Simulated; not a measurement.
# Rh(100) / 5.0 Å / 1 layer Ir(100) / 5.0 Å / Rh(100): current against voltage, part 2 of 2

Aim: the current through Rh(100) / 5.0 Å / 1 layer Ir(100) / 5.0 Å / Rh(100) against voltage, with the density solved under bias.

unnamed code; plane-wave DFT, PBE, PAW files; density and current solved under bias between two reservoirs (Landauer), atoms on ideal sites; PAW set soft_1.

So far. Step 2 (With a voltage probe of 25 meV): The biased cycles converged, and the potential of a lead differs from one period to the next by at most 18 meV, within some hundredths of an eV as wanted.

**3. Coherent transport alone**

The probe is taken away, which leaves coherent transport: elastic scattering and the film's resonances stay, the loss of phase and energy in the film goes, and states bound in the film are filled by rule, by the side they lie on.

input.yaml

```yaml
crystal:
  lattice:
    - [2.6891977995, 0.0, 0.0]
    - [0.0, 2.6891977995, 0.0]
    - [0.0, 0.0, 69.6372]
  atoms:
    - { symbol: Rh, position: [0.0, 0.0, 0.1005209859] }
    - { symbol: Rh, position: [0.5, 0.5, 0.1278275117] }
    - { symbol: Rh, position: [0.0, 0.0, 0.1551340376] }
    - { symbol: Rh, position: [0.5, 0.5, 0.1824405634] }
    - { symbol: Rh, position: [0.0, 0.0, 0.2097470892] }
    - { symbol: Rh, position: [0.5, 0.5, 0.237053615] }
    - { symbol: Rh, position: [0.0, 0.0, 0.2643601408] }
    - { symbol: Rh, position: [0.5, 0.5, 0.2916666667] }
    - { symbol: Rh, position: [0.0, 0.0, 0.3189731925] }
    - { symbol: Rh, position: [0.5, 0.5, 0.3462797183] }
    - { symbol: Rh, position: [0.0, 0.0, 0.3735862441] }
    - { symbol: Rh, position: [0.5, 0.5, 0.40089277] }
    - { symbol: Rh, position: [0.0, 0.0, 0.4281992958] }
    - { symbol: Ir, position: [0.5, 0.5, 0.5] }
    - { symbol: Rh, position: [0.0, 0.0, 0.5718007042] }
    - { symbol: Rh, position: [0.5, 0.5, 0.59910723] }
    - { symbol: Rh, position: [0.0, 0.0, 0.6264137559] }
    - { symbol: Rh, position: [0.5, 0.5, 0.6537202817] }
    - { symbol: Rh, position: [0.0, 0.0, 0.6810268075] }
    - { symbol: Rh, position: [0.5, 0.5, 0.7083333333] }
    - { symbol: Rh, position: [0.0, 0.0, 0.7356398592] }
    - { symbol: Rh, position: [0.5, 0.5, 0.762946385] }
    - { symbol: Rh, position: [0.0, 0.0, 0.7902529108] }
    - { symbol: Rh, position: [0.5, 0.5, 0.8175594366] }
    - { symbol: Rh, position: [0.0, 0.0, 0.8448659624] }
    - { symbol: Rh, position: [0.5, 0.5, 0.8721724883] }
    - { symbol: Rh, position: [0.0, 0.0, 0.8994790141] }
kpoints:
  mp_grid: { grid: [7, 7, 1] }
hamiltonian:
  xc: pbe
  pseudopotentials: { kind: paw, paw: { folder: soft_1 } }
scf:
  occupations: { method: fermi_dirac, width: 0.1 }
  max_iter: 80
output:
  current_voltage:
    leads: [[5, 7], [19, 21]]
    bias: [0.5]
    kmesh: [14, 14]
    de: 0.036
    electrode_ends: [12, 14]
  write_potential: true
  write_density: true
  volumetric_format: npy
```

Command:

```console
$ dft run input.yaml --threads 4 --pin off --max-ram 15360MiB --backend cpu --events-out ev --progress --plain --runs-dir out
```

Numbers of over 12 decimals in the logs are rounded to 6 here.

What it wrote:

```text
[...]
Crystal: 27 atoms, lattice volume = 503.601 Å³
Basis set: ecut = 420 eV, 9981 PW (Γ)
Bands: 276, of which v1, the nominal top of the filled ones, is band 230 counted from 1 (229 counted from 0)
Symmetry: 16 space group operations
[...]
k-points: 10 of 49
[...]
SCF iter   1: F=—  HF=-178420.257985 eV  |F-HF|=—  |Δ(HF+E_count)|=         —  Δρ=1.00e-1  dr2=2.43e2  ethr=3.10e-3  ⟨swp⟩=6.1  Hψ=9537  notcnv=0  defer=48
[...]
SCF iter  14: F=-178407.240882 eV  HF=-178407.240882 eV  |F-HF|=2.01e-8  |Δ(HF+E_count)|=   5.70e-9  Δρ=1.98e-6  dr2=2.90e-8  ethr=2.18e-11  ⟨swp⟩=11.8  Hψ=8597  notcnv=0
SCF 1 converged in 14 iterations: F = -178407.240882 eV  dr2 = 2.90e-8
[...]
bias +0 V, iteration  1: dr2 5.22e-2 eV, mean Fermi level 15.2572 eV
bias +0 V, iteration  2: dr2 4.37e-3 eV, mean Fermi level 15.2589 eV
bias +0 V, iteration  3: dr2 4.66e-4 eV, mean Fermi level 15.2570 eV
bias +0 V, iteration  4: dr2 1.14e-5 eV, mean Fermi level 15.2586 eV
bias +0 V, iteration  5: dr2 2.02e-6 eV, mean Fermi level 15.2595 eV
bias +0 V, iteration  6: dr2 3.05e-7 eV, mean Fermi level 15.2596 eV
bias +0 V, iteration  7: dr2 3.20e-8 eV, mean Fermi level 15.2597 eV
bias +0.5 V, iteration  1: dr2 2.01e3 eV, mean Fermi level 15.2474 eV
bias +0.5 V, iteration  2: dr2 7.83e1 eV, mean Fermi level 15.2689 eV
bias +0.5 V, iteration  3: dr2 6.63e0 eV, mean Fermi level 15.2616 eV
bias +0.5 V, iteration  4: dr2 6.49e-1 eV, mean Fermi level 15.2646 eV
bias +0.5 V, iteration  5: dr2 1.44e-1 eV, mean Fermi level 15.2653 eV
bias +0.5 V, iteration  6: dr2 2.78e-2 eV, mean Fermi level 15.2664 eV
bias +0.5 V, iteration  7: dr2 3.70e-3 eV, mean Fermi level 15.2663 eV
bias +0.5 V, iteration  8: dr2 3.01e-4 eV, mean Fermi level 15.2661 eV
bias +0.5 V, iteration  9: dr2 6.63e-6 eV, mean Fermi level 15.2661 eV
bias +0.5 V, iteration 10: dr2 1.20e-6 eV, mean Fermi level 15.2661 eV
bias +0.5 V, iteration 11: dr2 1.01e-7 eV, mean Fermi level 15.2661 eV
bias +0.5 V, iteration 12: dr2 4.45e-8 eV, mean Fermi level 15.2661 eV
transmission: 188 of 1872 steps passed
transmission: 378 of 1872 steps passed
[...]
transmission: 1872 of 1872 steps passed
[...]
SCF converged after 14 iterations
Free energy (F): -178407.240882 eV
[...]
Internal energy: -178406.030902 eV  (E = F + TS)
E sigma→0 (E₀):  -178406.635892 eV
Entropy (-TS):   -1.209981 eV (-44.814 meV/atom)
Fermi energy:    15.256678 eV
[...]
--- Band table (eV; the first three rows and the last of 10) ---
  k-point 0: bands = [... 226 lower, 14.9504, 14.9504, 14.9504, 15.1115, 15.1115, 15.2960, 15.2960, 15.3736, ... 42 higher]
  k-point 1: bands = [... 226 lower, 14.6028, 14.6028, 14.6704, 14.6869, 14.8714, 14.8714, 14.8778, 14.8783, ... 42 higher]
  k-point 2: bands = [... 226 lower, 14.7881, 14.7902, 14.8106, 14.8106, 14.8973, 14.8994, 14.9719, 14.9722, ... 42 higher]
  k-point 9: bands = [... 226 lower, 15.9218, 15.9218, 15.9265, 15.9265, 15.9310, 15.9310, 15.9511, 15.9511, ... 42 higher]
--- Current–voltage curve ---
[...]
electrodes : end at 29.82 and 39.82 Å
  density    : 288 bands, filled at a thermal energy of 1.000e-1 eV; current at 300 K
[...]
At 0 V the conductance is 2.0103e-6 S, 2.7798e13 S/m².
  At 0.5 V, more electrons lie in bound states, which couple to no lead and are filled by their side, than have moved since 0 V: before a thin film that holds them the field can be low. See output.current_voltage.electrode_ends.
```

Wall time 5.3 min (4 threads of AMD EPYC 9R14 (Zen 4), shared host); peak memory 4.2 GiB; 17 min of CPU time.

Numbers from this step:

```
conductance at 0 V                        : 2.78e13 S/m²
conductance at 0 V per cell               : 0.02595 G₀
current at 0.5 V                          : 6.38e-7 A
voltage drop at 0.5 V                     : 0.4972 V
I/V at the lowest positive bias, per cell : 0.01647 G₀
```

Cell area 7.232 Å². Table of current through one cell, I by bias:

| bias (V) | current through one cell, I (μA) |
| --- | --- |
| 0.000 | 0 |
| 0.500 | 0.638 |

Curves for up to five of the biases; the window between the two Fermi levels is ±V/2. Table of transmission per spin, zone mean by energy, zero at the mean Fermi level; read off at these points:

```
energy (eV)      0 V    0.5 V
     -0.540        -   0.0112
     -0.504        -   0.0318
     -0.468        -  0.00650
     -0.432        -  0.00521
     -0.396        -  0.00596
     -0.360        -   0.0114
     -0.324        -   0.0123
     -0.288   0.0416   0.0120
     -0.252   0.0110   0.0157
     -0.216   0.0272   0.0140
     -0.180   0.0374   0.0216
     -0.144   0.0300   0.0290
     -0.108   0.0288   0.0215
     -0.072   0.0270   0.0145
     -0.036   0.0223   0.0242
      0.000   0.0198   0.0215
      0.036   0.0193   0.0373
      0.072   0.0229  0.00456
      0.108   0.0147  0.00242
      0.144   0.0115  0.00220
      0.180   0.0224  0.00351
      0.216  0.00402   0.0386
      0.252  0.00261  0.00431
      0.288  0.00638  0.00204
      0.324        -  0.00180
      0.360        -  0.00303
      0.396        -  0.00222
      0.432        -  0.00274
      0.468        -   0.0236
      0.504        -  0.00328
      0.540        -  0.00317
```

Open channels of the leads at 0 V, zone mean against energy, zero at the Fermi level:

```csv
energy (eV),channels left,channels right
-0.288,2.16,2.16
-0.252,2.12,2.12
-0.216,2.10,2.10
-0.180,2.29,2.29
-0.144,2.29,2.29
-0.108,2.37,2.37
-0.072,2.27,2.27
-0.036,2.31,2.31
0.000,2.18,2.18
0.036,2.18,2.18
0.072,2.24,2.24
0.108,2.24,2.24
0.144,2.24,2.24
0.180,2.24,2.24
0.216,2.35,2.35
0.252,2.27,2.27
0.288,2.43,2.43
```

Table of Hartree potential energy less that at 0 V, planar mean, 0.5 V by z:

z (Å), Hartree potential energy less that at 0 V, planar mean, 0.5 V (eV) and a bar from the least value:
```
        0      0.007 ###############
        2      0.100 #####################
        4      0.193 ##########################
        6      0.257 ##############################
        8      0.256 ##############################
       10      0.256 ##############################
       12      0.256 ##############################
       14      0.256 ##############################
       16      0.256 ##############################
       18      0.256 ##############################
       20      0.255 ##############################
       22      0.255 ##############################
       24      0.255 ##############################
       26      0.255 ##############################
       28      0.256 ##############################
       30      0.257 ##############################
       32      0.127 ######################
       34     -0.086 #########
       36     -0.081 ##########
       38     -0.204 ##
       40     -0.243 
       42     -0.243 
       44     -0.243 
       46     -0.243 
       48     -0.242 
       50     -0.242 
       52     -0.242 
       54     -0.243 
       56     -0.243 
       58     -0.244 
       60     -0.244 
       62     -0.244 
       64     -0.239 
       66     -0.161 #####
       68     -0.069 ###########
```

The conductance at 0 V is 2.8e13 S/m², 1.1 % over the 2.8e13 S/m² of the last finished run.

**4. Outcome**

```
conductance at 0 V, with the probe       : 2.8e13 S/m²
current density at 0.5 V, with the probe : 1.03e13 A/m²
voltage drop at 0.5 V, with the probe    : 0.497 V
```

In words: With the voltage probe the junction passes 1.0e13 A/m² at 0.5 V and has a conductance of 2.8e13 S/m² at 0 V. With 0.026 G0 per surface cell the junction is in the tunnelling regime. 99.3 % of the bias falls between the cuts in the two leads at 0.5 V, the rest at the reservoirs. The conductance at 0 V is 1.3 times I/V at 0.5 V: with the probe the transmission lists the coherent part alone, so this isn't traced here. On every other k-point the current with the probe differs by up to 39 % (at 0.5 V), so the mesh isn't converged. On every other k-point the current without the probe differs by up to 59 % (at 0.5 V), so these currents give the order of magnitude alone. With the voltage probe the current at 0.5 V is 1.17 times that of coherent transport alone, a difference no larger than the currents' own change on the half mesh. Spin-orbit coupling is left out, which matters for Ir. Ir(100) is compressed by 0.95 % in plane to fit Rh(100).

[Logs are printed without paths, hosts, clocks, repeated set-up lines and the standing remarks that a program may print on its own settings, such as how far it seeks lower states.]

[Hosts, paths, dates, database ids (printed as entryN), source tags and the programs' standing remarks are cut or masked in the printed files.]
